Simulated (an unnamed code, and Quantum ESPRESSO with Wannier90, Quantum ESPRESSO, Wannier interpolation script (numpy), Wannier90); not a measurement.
# Do two codes agree on the Hall response of 1 ML V on Au(001), 1 substrate layers?

The same cell of 1 ML V on Au(001), 1 substrate layers goes through two programs. Which numbers are robust?

Main program and level: unnamed code, and Quantum ESPRESSO with Wannier90; PBE, plane waves, spinors with spin–orbit coupling; Wannier interpolation.

## Step 1: The structure

The cell holds 2 atoms: 1 Au and 1 V. Cell: a = 2.878 Å, b = 2.878 Å, c = 15.892 Å, α = 90.0°, β = 90.0°, γ = 90.0°. pseudomorphic film on a typed substrate lattice, hard-sphere layer spacings, unrelaxed, 14 A of vacuum. Vacuum lies along c.

 

## Step 2: The state with spin–orbit coupling, the unnamed code

Anomalous and spin Hall currents need spin–orbit coupling here, so the states are spinors from the start. The run fixes the density and the energy scale for the windows of the Wannier step. With the coupling on, the direction of the moments lowers the symmetry and decides which components may be finite. A path through the zone is solved too, as a test for the model.

Starting order: parallel moments, majority spin along (0.00, 0.00, 1.00).

Input file input.yaml:

```yaml
crystal:
  lattice:
    - [2.877925, 0.0, 0.0]
    - [0.0, 2.877925, 0.0]
    - [0.0, 0.0, 15.89246]
  atoms:
    - { symbol: Au, position: [0.0, 0.0, 0.44046] }
    - { symbol: V, position: [0.5, 0.5, 0.55954], spin: 1.5, spin_axis: [0.0, 0.0, 1.0] }
kpoints:
  mp_grid: { grid: [7, 7, 1] }
  band_path:
    path: [[0.0, 0.0, 0.0], [0.0, 0.5, 0.0], [0.5, 0.5, 0.0], [0.0, 0.0, 0.0]]
    npoints: 15
scf:
  occupations: { method: fermi_dirac, width: 0.05 }
  n_extra_bands: 22
  max_iter: 120
hamiltonian:
  xc: pbe
  pseudopotentials: { kind: nc_fr }
magnetization:
  noncollinear: true
  spin_orbit: true
basis:
  ecutwfc: 910.0
output:
  write_bands: true
  eigenvalues: true
checkpoint:
  write: ck
```

Started as:

```bash
dft run input.yaml --threads 2 --pin off --max-ram 6144MiB --backend cpu --events-out ev --progress --plain --runs-dir out
```

Numbers of over 12 decimals in the logs are rounded to 6 here.

The log of the run:

```text
Warning: basis.ecutwfc = 910 eV is below the records' recommended 1142.878222 eV, and the density's cutoff is lower with it unless basis.ecutrho_ratio is high enough to keep the records' density cutoff: compare with a run at a higher cutoff
scf.n_extra_bands = 22 over 32 filled bands (N_el = 32.0): the run solves 54 bands
Engine: dft, aarch64-unknown-linux-gnu
Pseudopotentials: kind: nc_fr
[...]
k-point 0: bands = [... 28 lower, -1.0897, -1.0012, -0.3893, 0.2663, 1.5053, 1.5864, 1.6069, 2.0440, ... 18 higher]
  k-point 1: bands = [... 28 lower, -0.8415, -0.7959, 0.0413, 0.3247, 1.1019, 1.5913, 1.8016, 1.8741, ... 18 higher]
  k-point 2: bands = [... 28 lower, -0.6720, -0.2454, 0.4150, 0.9263, 1.3981, 1.5059, 1.6849, 2.1016, ... 18 higher]
  k-point 9: bands = [... 28 lower, 0.5008, 0.6964, 1.3168, 1.7481, 1.9614, 2.4241, 2.9635, 3.8985, ... 18 higher]
[key lines of the parts left out:]
SCF converged after 23 iterations
Magnetization: |M| = 3.1573 μB,  M = (-0.0000, -0.0000, +3.1573) μB
Free energy (F): -6025.483248 eV
Fermi energy:    1.219989 eV
```

Run time: 1.8 min. Hardware: 2 threads of Arm Neoverse V2, shared host; peak memory 1.3 GiB.

This step gave:

```yaml
fermi_energy: 1.220 eV
magnetization: 3.157 μB
```

The run ends ferromagnetic, in the typed pattern.

The cutoff lies under the one recommended for these potentials, to save time; total energies need not be converged at it.

## Step 3: Overlaps and projections

The dense sums are done on a tight-binding model made from this coarse mesh. The frozen window covers the Fermi energy, where the model has to be best; the outer window reaches high to give the trial orbitals states to project on.

Trial orbitals: Au 6s, Au 6p, Au 5d, V 4s, V 4p and V 3d (36 spinor functions). The windows are counted from the Fermi energy of the run before: outer to 38.0 eV above it, frozen to 3.0 eV.

input.yaml, the sections that differ from step 2:

```yaml
kpoints:
  mp_grid: { grid: [7, 7, 1] }
checkpoint:
  read: ck
  post_process_only: true
output:
  wannier:
    kmesh: [5, 5, 1]
    projections:
      - { species: Au, l: s, shell: 6 }
      - { species: Au, l: p, shell: 6 }
      - { species: Au, l: d, shell: 5 }
      - { species: V, l: s, shell: 4 }
      - { species: V, l: p, shell: 4 }
      - { species: V, l: d, shell: 3 }
    seedname: w
    disentanglement:
      window: [-6.59, 39.22]
      frozen_window: [-6.59, 4.22]
      conv_tol: 1.0e-07
      mix: 0.5
    minimise: true
    conv_tol: 1.0e-05
    max_iter: 1500
    write_tb: true
    ahc: { kmesh: [15, 15, 1], sigma_tolerance_s_per_cm: 10.0 }
# crystal, scf, hamiltonian, magnetization, basis: as in step 2
```

The log of the run:

```text
[...]
Au: the file doesn't list 6p, so it is added from the neutral free atom
V: the file doesn't list 4p, so it is added from the neutral free atom
[...]
Crystal: 2 atoms, lattice volume = 131.629 Å³
Basis set: ecut = 910 eV, 8111 PW (Γ)
Bands: 54, of which v1, the nominal top of the filled ones, is band 32 counted from 1 (31 counted from 0)
Symmetry: 4 space group operations + 4 with time reversal
[...]
WARN: <dir> 240 periodic images of 240 elements of H(R) lie 4.88e-4 to 1.95e-3 Å beyond their element's nearest image, near the 9.77e-4 Å window within which an element is shared among its images; whether they share it moves the interpolated H(k) by 2.5e-2 eV (Frobenius norm, root mean square over the Brillouin zone); at the model's own mesh points H(k) does not change
[key lines of the parts left out:]
Magnetization: |M| = 3.1573 μB,  M = (-0.0000, -0.0000, +3.1573) μB
Free energy (F): -6025.483248 eV
Fermi energy:    1.219989 eV
```

Run time: 6.9 min. Hardware: 2 threads; peak memory 2.2 GiB.

Numbers from this step:

```yaml
gauge_invariant_spread: 29.57 Å²
total_spread: 34.53 Å²
line_searches_of_the_spread: 71
subspace_iterations: 2103
mean_miss_of_frozen_states_between_mesh_points: 0.01325 eV
```

The run warns that some states missed the solver's threshold; the test on the path below shows whether that reached the model.

## Step 4: Interpolation on dense meshes

The Berry curvature peaks sharply where spin–orbit coupling splits states near the Fermi energy, so the sum is repeated on finer meshes, and a temperature smooths the occupation step.

A script picks the subspace from the projections, lowers the spread by a short descent, and takes spin and orbital operators from the orthonormalised projections. Pairs of states closer than 0.02 eV are damped in the spin and orbital sums (the key broadening serves the optics alone). Meshes are rounded to multiples of the Wannier mesh, and the results are averaged over the point group, which imposes its zeros and equalities. The tops of the windows are set anew from the energies on the Wannier mesh. The key l_leaves_out drops the listed p shells from the orbital operator. The cell holds 15.9 Å along the normal, vacuum included. Logs give S/cm of that cell; tables and results give the sheet's conductance, and components with a current or field along the normal have no meaning. The axis is that of the majority spin, which the programs print as a positive magnetization.

Input file berry.in:

```
seed = w
model = projections
fermi_energy = 1.21999
temperature = 300
threads = 2
electrons = 16
moments = -0.000 -0.000 0.088  -0.000 -0.000 2.318
meshes = 55 55 1  120 120 1  180 180 1
reduce_mesh = true
outer_window = -6.59 38.98
frozen_window = -6.59 4.22
subspace_iterations = 15
spread_steps = 150
start = atomic
l_leaves_out = 2 5  # p shells of the metals
broadening = 0.1
plane = -0.5 -0.5 -0.0  1 0 0  0 1 0
plane_points = 61
node_window = 0.2
node_mesh = 14
tight_binding_limit = true
bands_file = bands.tsv
path = 0 0 0  0 0.5 0  0.5 0.5 0  0 0 0
check_window = 1.5
```

Started as:

```bash
python berry.py berry.in
```

The log of the run:

```text
Wannier interpolation of Berry-phase quantities

 bands 183, functions 36, k-points 25 (5 5 1), neighbours 6
 states in the outer window: 143 to 166; frozen: 21 to 26
 subspace: Omega_I = 30.4649 A^2 after 15 iterations; least singular value of the projections 9.80e-02; spread descent 60 steps; share on the trial orbitals 0.9608
 total spread 42.4115 A^2
   n      centre (A)                     spread (A^2)
   1    0.0000    0.0000    7.6116     1.2905
   2    0.0000    0.0000    7.6325     1.2480
   3    0.0000    0.0000    5.8487     1.4990
   4    0.0000    0.0000    5.8629     1.3769
   5    0.0000    0.0000    6.5900     1.4939
   6    0.0000    0.0000    6.5968     1.4944
[...]
sums are averaged over 8 operations of the point group (4 with time reversal)
 Fermi level of the model for 16 electrons at 300 K: 1.2436 eV (+24 meV from the typed one)

 bands on the path within 1.5 eV of the Fermi level: miss against the run's own, r.m.s. 20.1 meV, largest 142 meV (701 levels)
 model ready after 8 s

 anomalous Hall conductivity at the Fermi level (S/cm)
   mesh            T = 0: yz          zx          xy    |  T: yz          zx          xy       seconds   points summed
   55   55    1          0.0         0.0        56.4  |         0.0         0.0        52.2       3.5      3025
  120  120    1          0.0         0.0       -86.7  |         0.0         0.0        56.9       2.7      2275
  180  180    1          0.0         0.0       -43.9  |         0.0         0.0        43.3       5.5      4750
 mesh 55 55 1: spin Hall z:xy x:yz y:zx     124.7       6.5     -70.6; orbital     893.0    -238.1      12.3; Nernst   0.000   0.000   1.878
 mesh 120 120 1: spin Hall z:xy x:yz y:zx     123.5       6.5     -67.5; orbital     889.2    -238.1      13.2; Nernst   0.000   0.000   1.560
 mesh 180 180 1: spin Hall z:xy x:yz y:zx     123.6       6.5     -67.4; orbital     889.4    -238.1      12.7; Nernst   0.000   0.000   1.593
 without the off-diagonal position elements, mesh 120 120 1, at T:         0.0         0.0        53.9
 largest part removed by the averaging on the shifted mesh 55 55 1 (noise of model and mesh): ahc 0, shc 6, ohc 19

 at the Fermi level, T = 300 K: states below 16.000, density of states 3.480 /eV a cell
 anomalous Nernst conductivity yz zx xy (A/(m K)):     0.000     0.000     1.593
 plasma energies xx yy zz (eV):    2.530    2.530    0.000
 spin moment of the model (muB):    0.000    0.000    3.142
 orbital moment about the atoms (muB):   0.0000   0.0000  -0.0153
 spin Hall conductivity ((hbar/e) S/cm); rows current, columns field
   x         0.0        0.0        0.0
             0.0        0.0        6.5
             0.0       67.4        0.0
   y         0.0        0.0       -6.5
             0.0        0.0        0.0
           -67.4        0.0        0.0
   z         0.0      123.6        0.0
          -123.6        0.0        0.0
             0.0        0.0        0.0
 orbital (atom-centred) Hall conductivity ((hbar/e) S/cm); rows current, columns field
   x         0.0        0.0        0.0
             0.0        0.0     -238.1
             0.0      -12.7        0.0
   y         0.0        0.0      238.1
             0.0        0.0        0.0
            12.7        0.0        0.0
   z         0.0      889.4        0.0
          -889.4        0.0        0.0
             0.0        0.0        0.0
 Berry curvature dipole D_ab:   0.0000  -0.0139   0.0000   0.0139   0.0000   0.0000   0.0000   0.0000   0.0000

[...]
curvature map on 61 x 61 points: largest |Omega| x y z (A^2)       23.0       23.0      360.2

 touching points of neighbouring bands within 0.2 eV: 0 found (1 s; the search isn't exhaustive)
    k (fractional)              lower band  E-EF (eV)  Chern number

 done after 25 s
```

The job ended after 26 s (2 threads; peak memory 0.42 GiB).

Counting electrons on the dense mesh moves the Fermi energy by +24 meV from the typed one; the mesh and smearing of the self-consistent run and the miss of the model all enter. All sums of the script use the moved value.

The model follows the run's bands within 1.5 eV of the Fermi energy to 20 meV r.m.s. and 142 meV at worst, inside the 50 and 400 meV that were set as limits.

On the meshes from coarse to fine the Hall conductance at 300 K reads 0.214, 0.234 and 0.178 e²/h. The last step changes it by about 31 %, so the sum is not converged.

On the meshes from coarse to fine the spin Hall component z:xy at 300 K reads 0.512, 0.507 and 0.507 (hbar/e) e²/h. The last step changes it by under 1 %, so at the Fermi energy the sum has settled for this model.

T = 300 K, mesh [180, 180, 1]. Table of anomalous Hall conductivity, xy by shift of the Fermi energy, zero at the neutral filling:

shift of the Fermi energy (eV), anomalous Hall conductivity, xy (e²/h) and a bar from the least value:
```
    -1.50       0.46 ############################
    -1.40       0.49 ############################
    -1.30      -0.82 ####################
    -1.20      -1.06 ###################
    -1.10       0.77 ##############################
    -1.00      -1.67 ###############
    -0.90      -2.82 ########
    -0.80      -2.05 #############
    -0.65       0.16 ##########################
    -0.55       0.24 ###########################
    -0.45       0.17 ##########################
    -0.35      -0.23 ########################
    -0.25      -0.61 ######################
    -0.15       0.16 ##########################
    -0.05       0.67 #############################
     0.00       0.18 ##########################
     0.05      -0.30 #######################
     0.15      -2.44 ##########
     0.25      -3.33 #####
     0.35      -4.14 
     0.45      -2.15 ############
     0.55       0.15 ##########################
     0.65       0.07 ##########################
     0.80       0.43 ############################
     0.90       0.47 ############################
     1.00       0.51 ############################
     1.10       0.08 ##########################
     1.20       0.15 ##########################
     1.30       0.30 ###########################
     1.40      -0.05 #########################
     1.50      -0.38 #######################
```

T = 300 K, mesh [180, 180, 1]. Table of spin Hall conductivity, z:xy by shift of the Fermi energy, zero at the neutral filling:

```csv
shift of the Fermi energy (eV),"spin Hall conductivity, z:xy ((hbar/e) e²/h)"
-1.50,0.242
-1.35,0.318
-1.20,0.716
-1.05,0.748
-0.95,1.45
-0.80,0.749
-0.65,0.411
-0.50,0.311
-0.35,0.888
-0.20,1.13
-0.05,0.445
0.00,0.507
0.05,0.602
0.20,1.31
0.35,1.52
0.50,0.306
0.65,0.407
0.80,0.485
0.95,0.473
1.05,0.369
1.20,-0.185
1.35,-0.271
1.50,-0.144
```

## Step 5: The state with spin–orbit coupling, Quantum ESPRESSO

The second program starts from the same cell and the same pattern of moments (typed as fractions of the valence charge, somewhat larger).

Starting order: parallel moments, majority spin along (0.00, 0.00, 1.00).

Input file scf.in:

```
&control
  calculation = 'scf', prefix = 'w', outdir = './tmp', pseudo_dir = './pseudo'
/
&system
  ibrav = 0, nat = 2, ntyp = 2
  ecutwfc = 71
  occupations = 'smearing', smearing = 'fd', degauss = 0.003675
  nbnd = 55
  noncolin = .true., lspinorb = .true.
  starting_magnetization(2) = 0.173, angle1(2) = 0.0000, angle2(2) = 0.0000
/
&electrons
  conv_thr = 1e-09, mixing_beta = 0.4, mixing_mode = 'plain', electron_maxstep = 100
/
CELL_PARAMETERS angstrom
 2.87792500 0.00000000 0.00000000
 0.00000000 2.87792500 0.00000000
 0.00000000 0.00000000 15.89246000
ATOMIC_SPECIES
 Au 1.0 Au.upf
 V 1.0 V.upf
ATOMIC_POSITIONS crystal
 Au 0.00000000 0.00000000 0.44046000
 V 0.50000000 0.50000000 0.55954000
K_POINTS automatic
 7 7 1 0 0 0
```

Started as:

```bash
OMP_NUM_THREADS=1 mpirun -n 2 pw.x -nk 2 -in scf.in > scf.out
```

The log of the run:

```text
[excerpt: banner, timings and solver notes left out]
Program PWSCF v.7.5 starts
     bravais-lattice index     =            0
     lattice parameter (alat)  =       5.4385  a.u.
     unit-cell volume          =     888.2734 (a.u.)^3
     number of atoms/cell      =            2
     number of atomic types    =            2
     number of electrons       =        32.00
     number of Kohn-Sham states=           55
[...]
Called by *egterg:
     Called by h_psi:
     General routines
     Parallel routines
=------------------------------------------------------------------------------=
   JOB DONE.
=------------------------------------------------------------------------------=
=------------------------------------------------------------------------------=
   JOB DONE.
=------------------------------------------------------------------------------=
[key lines of the parts left out:]
total magnetization       =     0.00     0.00     3.16 Bohr mag/cell
!    total energy              =    -442.86697661 Ry
the Fermi energy is     1.2199 ev
convergence has been achieved in  18 iterations
```

Hardware: 2 MPI ranks.

This step gave:

- Fermi energy: 1.220 eV
- magnetization: 0, 0, 3.16 μB
- absolute magnetization: 3.2 μB

The run ends ferromagnetic, in the typed pattern.

## Step 6: Non-self-consistent run

This interface needs every point of a uniform mesh, without symmetry, and many empty states for the outer window.

Input file nscf.in:

```
&control
  calculation = 'nscf', prefix = 'w', outdir = './tmp', pseudo_dir = './pseudo', verbosity = 'low'
/
&system
  ibrav = 0, nat = 2, ntyp = 2
  ecutwfc = 71
  occupations = 'smearing', smearing = 'fd', degauss = 0.003675
  nbnd = 176
  noncolin = .true., lspinorb = .true.
  starting_magnetization(2) = 0.173, angle1(2) = 0.0000, angle2(2) = 0.0000
  nosym = .true., noinv = .true.
/
&electrons
  conv_thr = 1e-09, mixing_beta = 0.4, mixing_mode = 'plain', electron_maxstep = 100, diago_full_acc = .true.
/
CELL_PARAMETERS angstrom
 2.87792500 0.00000000 0.00000000
 0.00000000 2.87792500 0.00000000
 0.00000000 0.00000000 15.89246000
ATOMIC_SPECIES
 Au 1.0 Au.upf
 V 1.0 V.upf
ATOMIC_POSITIONS crystal
 Au 0.00000000 0.00000000 0.44046000
 V 0.50000000 0.50000000 0.55954000
K_POINTS crystal
25
 0.0000000000 0.0000000000 0.0000000000 0.04000000
 0.0000000000 0.2000000000 0.0000000000 0.04000000
 0.0000000000 0.4000000000 0.0000000000 0.04000000
 ... (the rest of the uniform mesh)
```

Started as:

```bash
OMP_NUM_THREADS=1 mpirun -n 2 pw.x -nk 2 -in nscf.in > nscf.out
```

The log of the run:

```text
[excerpt: banner, timings and solver notes left out]
[banner, memory and clock lines left out]
     bravais-lattice index     =            0
     lattice parameter (alat)  =       5.4385  a.u.
     unit-cell volume          =     888.2734 (a.u.)^3
     number of atoms/cell      =            2
     number of atomic types    =            2
     number of electrons       =        32.00
     number of Kohn-Sham states=          176
     kinetic-energy cutoff     =      71.0000  Ry
     charge density cutoff     =     284.0000  Ry
[...]
32.1775  32.2378  32.3517  32.3760  32.6570  32.8655  32.9394  33.0720
    33.1565  33.3096  33.3536  33.6975  33.8295  33.8728  33.9595  34.0821
    34.4377  34.4790  34.6428  34.8186  34.8488  34.9249  35.0833  35.2153
    35.3221  35.6998  35.7735  36.0630  36.1164  36.2100  36.3867  36.5237
    36.7401  37.0208  37.1166  37.4729  37.5851  38.0523  38.2942  38.4277
     the Fermi energy is     1.2675 ev
     (compare with:     1.2199 eV, computed in scf)
     XML data file, pseudopotentials, collected wavefunctions
```

## Step 7: The interface to Wannier90

Overlaps between neighbouring points give spreads and the position operator; the spin matrices serve the spin current.

Input file pw2wan.in:

```
&inputpp
  outdir = './tmp', prefix = 'w', seedname = 'w'
  write_mmn = .true., write_amn = .true., write_spn = .true., spn_formatted = .true.
/
```

Started as:

```bash
OMP_NUM_THREADS=1 mpirun -n 2 pw2wannier90.x -in pw2wan.in > pw2wannier90.out
```

The log of the run:

```text
[excerpt: banner, timings and solver notes left out]
[banner, memory and clock lines left out]
     Reading nscf_save data
     ./tmp/w.save/
     IMPORTANT: XC functional enforced from input :
     Exchange-correlation= PBE
                           (   1   4   3   4   0   0   0)
     Any further DFT definition will be discarded
     Please, verify this is what you really want
     Reading collected, re-writing distributed wavefunctions
      Spin CASE ( non-collinear )
  Wannier mode is: standalone
  -----------------
  *** Reading nnkp
  -----------------
[...]
0.000000    0.000000    2.432306  1  1  1    1.000000
[... cut ...]
  *** Compute  A projections
  Number of local k points =       25
  AMN calculated
  ---------------
  *** Compute  M
  ---------------
  Number of local k points =       25
  MMN calculated
  ------------------
  *** Compute  Spin
  ------------------
  Number of local k points =       25
  SPIN calculated
  *** Orbital terms are not computed
  *** SHC terms are not computed
  ----------------
  *** Write bands
  ----------------
  *** Plot info is not printed
  *** Parity info is not printed
  ------------
  *** Stop pp
  ------------
     Internal routines:
     Internal routines:
```

[end of part 1 of 2]

[Logs and program files are shortened in this print: banners, set-up blocks, solver, clock and traceback lines can be left out without a mark of their own.]

[Logs are printed without paths, hosts, clocks, repeated set-up lines and the standing remarks that a program may print on its own settings, such as how far it seeks lower states.]

[Hosts, paths, dates, database ids (printed as entryN), source tags and the programs' standing remarks are cut or masked in the printed files.]

[Where a cell is said to come from a database of computed structures, the database is the Materials Project.]

[Lattice constants of own cells that a recipe calls measured were typed without a cited source.]
